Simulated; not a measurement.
# Simulated STM of Ni(110)-(2x1)-Li, hollow site, part 2 of 3

Wanted: filled- and empty-state images of Ni(110)-(2x1)-Li, hollow site.

Plane-wave DFT, PBE, built-in PAW (the session's first sound run).

So far, work function, upper face (eV): step 2 (relaxing the slab) 2.78; step 3 (band densities for the images) 2.79.

**4. Another functional: hamiltonian.xc = "lda"**

This step: plane-wave DFT, LDA, built-in PAW; Tersoff-Hamann images, but for the change named below.

The geometry is kept and the functional is LDA; other changes against the main runs: but for the change named below files.

input.yaml reads:

```yaml
crystal:
  lattice:
    - [3.52, 0.0, 0.0]
    - [0.0, 4.9780317396, 0.0]
    - [0.0, 0.0, 23.3773229887]
  atoms:
    - { symbol: Ni, position: [0.0, 0.0, 0.3636002293], spin: 0.7 }
    - { symbol: Ni, position: [0.0, 0.5, 0.3636002293], spin: 0.7 }
    - { symbol: Ni, position: [0.5, 0.25, 0.41683592], spin: 0.7 }
    - { symbol: Ni, position: [0.5, 0.75, 0.41683592], spin: 0.7 }
    - { symbol: Ni, position: [0.0, -8.71839e-05, 0.4681167147], spin: 0.7 }
    - { symbol: Ni, position: [0.0, 0.5000871839, 0.4681167147], spin: 0.7 }
    - { symbol: Ni, position: [0.5, 0.25, 0.5248639271], spin: 0.7 }
    - { symbol: Ni, position: [0.5, 0.75, 0.5250419655], spin: 0.7 }
    - { symbol: Ni, position: [0.0, -0.0014659469, 0.5720348239], spin: 0.7 }
    - { symbol: Ni, position: [0.0, 0.5014659469, 0.5720348239], spin: 0.7 }
    - { symbol: Li, position: [0.5, 0.25, 0.6345630428] }
magnetization:
  spin_polarized: true
kpoints:
  mp_grid: { grid: [18, 12, 1] }
hamiltonian:
  xc: lda
scf:
  occupations: { method: fermi_dirac, width: 0.05 }
  convergence: { dr2_threshold: 1.0e-09 }
  n_extra_bands: 23
efield:
  axis: 3
  dipole_correction: true
  ramp_position: 0.97
  ramp_width: 0.06
output:
  band_densities: [{ e_range: [-0.7, 0] }, { e_range: [0, 0.7] }]
  write_potential: true
  write_density: true
  volumetric_format: npy
```

Run with:

```
$ dft run input.yaml --threads 4 --pin off --max-ram 12288MiB --backend cpu --events-out ev --progress --plain --runs-dir out
```

Run time: 6.4 min. Hardware: 4 threads of Intel Xeon Platinum 8488C (Sapphire Rapids), shared host; peak memory 6 GiB; 23 min of CPU time.

Numbers from this step:

* energy at zero smearing: -57929.7410 eV
* total moment: 6.378 μB
* work function, upper face: 2.978 eV
* work function, lower face: 4.908 eV
* dipole along the normal: 0.1869 e·Å
* decay constant at -0.7 V: 0.9524 Å⁻¹
* decay constant at +0.7 V: 0.9594 Å⁻¹
* step between the vacuum levels: -1.930 eV

Tip height over the top atom over a1 and a2. Constant current at the density 1.282e-04 e/Å^3, sample bias -0.7 V.

Ten even steps from '_' (2.84 Å) to '@' (3.12 Å):
```
++++++========----------------------========++++
------------::::::::..........::::::::----------
::::::::::::......______________......::::::::::
::::::........______________________........::::
::::::........______________________........::::
::::::::::::......______________......::::::::::
------------::::::::..........::::::::----------
++++++========----------------------========++++
**********++++++++==============++++++++********
############********++++++++++********##########
%%%%%%%%%%%%########**********########%%%%%%%%%%
@@@@@@@@@@%%%%%%%%##############%%%%%%%%@@@@@@@@
@@@@@@@@@@@@@@%%%%%%%%######%%%%%%%%@@@@@@@@@@@@
@@@@@@@@@@@@@@%%%%%%%%######%%%%%%%%@@@@@@@@@@@@
@@@@@@@@@@%%%%%%%%##############%%%%%%%%@@@@@@@@
%%%%%%%%%%%%########**********########%%%%%%%%%%
############********++++++++++********##########
**********++++++++==============++++++++********
```
Columns: a1 from 0 to 0.958; rows upwards: a2 from 0 to 0.944.

Tip height over the top atom over a1 and a2. Constant current at the density 1.189e-04 e/Å^3, sample bias -0.7 V, tip polarisation 0.4 along the up spin.

Values in Å, 12 rows by 16 columns, each cell a mean:
```
2.97 2.97 2.96 2.96 2.95 2.94 2.93 2.92 2.92 2.92 2.93 2.94 2.95 2.96 2.97 2.97
2.93 2.93 2.92 2.91 2.90 2.89 2.88 2.88 2.87 2.88 2.88 2.89 2.90 2.91 2.92 2.93
2.90 2.90 2.89 2.88 2.87 2.86 2.85 2.85 2.85 2.85 2.86 2.86 2.88 2.88 2.89 2.90
2.91 2.91 2.90 2.89 2.88 2.87 2.86 2.86 2.86 2.86 2.87 2.88 2.89 2.90 2.91 2.91
2.96 2.96 2.95 2.94 2.93 2.92 2.91 2.91 2.91 2.91 2.92 2.93 2.94 2.95 2.95 2.96
3.01 3.01 3.00 3.00 2.98 2.98 2.97 2.96 2.96 2.96 2.97 2.98 2.99 3.00 3.01 3.01
3.07 3.07 3.06 3.05 3.04 3.03 3.02 3.02 3.02 3.02 3.03 3.04 3.05 3.06 3.07 3.07
3.10 3.10 3.10 3.09 3.08 3.07 3.06 3.05 3.05 3.05 3.06 3.07 3.08 3.09 3.10 3.10
3.12 3.12 3.11 3.11 3.09 3.08 3.07 3.07 3.07 3.07 3.08 3.09 3.10 3.11 3.12 3.12
3.12 3.11 3.11 3.10 3.09 3.08 3.07 3.06 3.06 3.06 3.07 3.08 3.09 3.10 3.11 3.11
3.08 3.08 3.07 3.06 3.05 3.04 3.03 3.03 3.03 3.03 3.04 3.05 3.06 3.07 3.08 3.08
3.04 3.04 3.03 3.02 3.01 3.00 2.99 2.98 2.98 2.99 2.99 3.00 3.01 3.02 3.03 3.04
```
Columns: a1 from 0 to 0.958; rows upwards: a2 from 0 to 0.944.

Tip height over the top atom over a1 and a2. Constant current at the density 9.654e-05 e/Å^3, sample bias +0.7 V.

Ten even steps from '_' (2.77 Å) to '@' (3.18 Å):
```
++++++++========------------------========++++++
------------::::::::..........::::::::----------
::::::::::::......______________......::::::::::
::::..........______________________..........::
::::..........______________________..........::
::::::::::::......______________......::::::::::
------------::::::::..........::::::::----------
++++++++========------------------========++++++
**********++++++++==============++++++++********
############********++++++++++********##########
%%%%%%%%%%%%######**************######%%%%%%%%%%
@@@@@@@@@@%%%%%%##################%%%%%%@@@@@@@@
@@@@@@@@@@@@%%%%%%##############%%%%%%@@@@@@@@@@
@@@@@@@@@@@@%%%%%%##############%%%%%%@@@@@@@@@@
@@@@@@@@@@%%%%%%##################%%%%%%@@@@@@@@
%%%%%%%%%%%%######**************######%%%%%%%%%%
############********++++++++++********##########
**********++++++++==============++++++++********
```
Columns: a1 from 0 to 0.958; rows upwards: a2 from 0 to 0.944.

Tip height over the top atom over a1 and a2. Constant current at the density 8.138e-05 e/Å^3, sample bias +0.7 V, tip polarisation 0.4 along the up spin.

Ten even steps from '_' (2.77 Å) to '@' (3.18 Å):
```
++++++++======--------::::::--------======++++++
==----------::::::::..........::::::::----------
::::::::::::......______________......::::::::::
::::::........______________________........::::
::::::........______________________........::::
::::::::::::......______________......::::::::::
==----------::::::::..........::::::::----------
++++++++======--------::::::--------======++++++
**********++++++==================++++++********
############******++++++++++++++******##########
%%%%%%%%%%%%####******************####%%%%%%%%%%
@@@@@@@@@@%%%%######**********######%%%%@@@@@@@@
@@@@@@@@@@@@%%%%########**########%%%%@@@@@@@@@@
@@@@@@@@@@@@%%%%########**########%%%%@@@@@@@@@@
@@@@@@@@@@%%%%######**********######%%%%@@@@@@@@
%%%%%%%%%%%%####******************####%%%%%%%%%%
############******++++++++++++++******##########
**********++++++==================++++++********
```
Columns: a1 from 0 to 0.958; rows upwards: a2 from 0 to 0.944.

The work function comes to 2.98 eV, +0.19 eV from the first level.

**5. Another functional: hamiltonian.xc = "rpbe"**

This step: plane-wave DFT, RPBE, built-in PAW; Tersoff-Hamann images, but for the change named below.

The geometry is kept and the functional is RPBE; other changes against the main runs: but for the change named below files.

Edit input.yaml of step 4 so:

```diff
@@ -22,3 +22,3 @@
 hamiltonian:
-  xc: lda
+  xc: rpbe
 scf:
```

It took 5.5 min on 4 threads; peak memory 6 GiB; 21 min of CPU time.

Numbers from this step:

* energy at zero smearing: -58649.1924 eV
* total moment: 6.605 μB
* work function, upper face: 2.697 eV
* work function, lower face: 4.320 eV
* dipole along the normal: 0.1572 e·Å
* decay constant at -0.7 V: 0.8865 Å⁻¹
* decay constant at +0.7 V: 0.7445 Å⁻¹
* step between the vacuum levels: -1.623 eV

Tip height over the top atom over a1 and a2. Constant current at the density 1.321e-04 e/Å^3, sample bias -0.7 V.

Ten even steps from '0' (2.80 Å) to '9' (3.15 Å):
```
555544443333333334444555
433333222211111222233333
222222111100000111122222
222111100000000000111122
222111100000000000111122
222222111100000111122222
433333222211111222233333
555544443333333334444555
666665555444444455556666
777777666655555666677777
888888777766666777788888
999998888777777788889999
999999888877777888899999
999999888877777888899999
999998888777777788889999
888888777766666777788888
777777666655555666677777
666665555444444455556666
```
Columns: a1 from 0 to 0.958; rows upwards: a2 from 0 to 0.944.

Tip height over the top atom over a1 and a2. Constant current at the density 1.137e-04 e/Å^3, sample bias -0.7 V, tip polarisation 0.4 along the up spin.

Ten even steps from '0' (2.81 Å) to '9' (3.15 Å):
```
555544443333333334444555
333333222211111222233333
222222111100000111122222
222111100000000000111122
222111100000000000111122
222222111100000111122222
333333222211111222233333
555544443333333334444555
666665555444444455556666
777777666655555666677777
888888777766666777788888
999998888777777788889999
999999888877777888899999
999999888877777888899999
999998888777777788889999
888888777766666777788888
777777666655555666677777
666665555444444455556666
```
Columns: a1 from 0 to 0.958; rows upwards: a2 from 0 to 0.944.

Tip height over the top atom over a1 and a2. Constant current at the density 2.083e-04 e/Å^3, sample bias +0.7 V.

Ten even steps from '_' (2.72 Å) to '@' (3.19 Å):
```
++++++============--------------============++++
------------::::::::::::::::::::::::::----------
::::::::............__________............::::::
............__________________________..........
............__________________________..........
::::::::............__________............::::::
------------::::::::::::::::::::::::::----------
++++++============--------------============++++
************++++++++++++++++++++++++++**********
################******************##############
%%%%%%%%%%%%%%%%##################%%%%%%%%%%%%%%
@@@@@@@@@@@@%%%%%%%%%%%%%%%%%%%%%%%%%%@@@@@@@@@@
@@@@@@@@@@@@@@@@%%%%%%%%%%%%%%%%%%@@@@@@@@@@@@@@
@@@@@@@@@@@@@@@@%%%%%%%%%%%%%%%%%%@@@@@@@@@@@@@@
@@@@@@@@@@@@%%%%%%%%%%%%%%%%%%%%%%%%%%@@@@@@@@@@
%%%%%%%%%%%%%%%%##################%%%%%%%%%%%%%%
################******************##############
************++++++++++++++++++++++++++**********
```
Columns: a1 from 0 to 0.958; rows upwards: a2 from 0 to 0.944.

Tip height over the top atom over a1 and a2. Constant current at the density 2.222e-04 e/Å^3, sample bias +0.7 V, tip polarisation 0.4 along the up spin.

Ten even steps from '_' (2.74 Å) to '@' (3.18 Å):
```
================------------------==============
----------::::::::::::::::::::::::::::::--------
::::::..............__________..............::::
..........______________________________........
..........______________________________........
::::::..............__________..............::::
----------::::::::::::::::::::::::::::::--------
================------------------==============
************++++++++++++++++++++++++++**********
##############**********************############
%%%%%%%%%%%%%%%%##################%%%%%%%%%%%%%%
@@@@@@@@@@@@%%%%%%%%%%%%%%%%%%%%%%%%%%@@@@@@@@@@
@@@@@@@@@@@@@@@@%%%%%%%%%%%%%%%%%%@@@@@@@@@@@@@@
@@@@@@@@@@@@@@@@%%%%%%%%%%%%%%%%%%@@@@@@@@@@@@@@
@@@@@@@@@@@@%%%%%%%%%%%%%%%%%%%%%%%%%%@@@@@@@@@@
%%%%%%%%%%%%%%%%##################%%%%%%%%%%%%%%
##############**********************############
************++++++++++++++++++++++++++**********
```
Columns: a1 from 0 to 0.958; rows upwards: a2 from 0 to 0.944.

Site moment by atom:

| atom | site moment (μB) |
| --- | --- |
| Ni1 | 0.819 |
| Ni2 | 0.819 |
| Ni3 | 0.708 |
| Ni4 | 0.701 |
| Ni5 | 0.719 |
| Ni6 | 0.719 |
| Ni7 | 0.627 |
| Ni8 | 0.666 |
| Ni9 | 0.653 |
| Ni10 | 0.653 |
| Li11 | -0.020 |

The work function comes to 2.70 eV, -0.09 eV from the first level.

**6. Varying the input**

This step: plane-wave DFT, PBE, built-in PAW; Tersoff-Hamann images.

A run with a changed input: it repeats the earlier run that gave the images with kpoints.mp_grid.grid from [18, 12, 1] to [4, 3, 1]; its output block differs too.

Edit input.yaml of step 5 so:

```diff
@@ -20,5 +20,5 @@
 kpoints:
-  mp_grid: { grid: [18, 12, 1] }
+  mp_grid: { grid: [4, 3, 1] }
 hamiltonian:
-  xc: rpbe
+  xc: pbe
 scf:
```

Elapsed: 32 s, on 4 threads; peak memory 1.5 GiB.

| quantity | this run | earlier run | difference |
| --- | --- | --- | --- |
| work function, upper face (eV) | 2.756 | 2.791 | -0.035 |
| work function, lower face (eV) | 4.470 | 4.509 | -0.039 |
| dipole along the normal (e·Å) | 0.1660 | 0.1663 | -3.4e-4 |
| total moment (μB) | 6.271 | 6.563 | -0.29 |
| decay constant at -0.7 V (Å⁻¹) | 0.9073 | 0.9138 | -0.0064 |
| corrugation at -0.7 V, setpoint from 3 Å (Å) | 0.3467 | 0.3198 | 0.027 |
| corrugation at -0.7 V, setpoint from 3 Å, polarised tip (Å) | 0.3468 | 0.3156 | 0.031 |
| decay constant at +0.7 V (Å⁻¹) | 0.7522 | 0.8218 | -0.070 |
| corrugation at +0.7 V, setpoint from 3 Å (Å) | 0.4087 | 0.4462 | -0.038 |

What moves beyond 0.01 in its unit (for the dipole 0.5 % and 5e-5 e·Å, for corrugations under 0.1 Å a tenth of their size): total moment (-0.292 μB), decay constant at +0.7 V (-0.0696 Å⁻¹), work function, lower face (-0.0387 eV), corrugation at +0.7 V, setpoint from 3 Å (-0.0375 Å) and work function, upper face (-0.0353 eV), among others.

The change shows in the results, which are not taken further.

[end of part 2 of 3]

[Logs are printed without paths, hosts, clocks, repeated set-up lines and the standing remarks that a program may print on its own settings, such as how far it seeks lower states.]

[Hosts, paths, dates, database ids (printed as entryN), source tags and the programs' standing remarks are cut or masked in the printed files.]
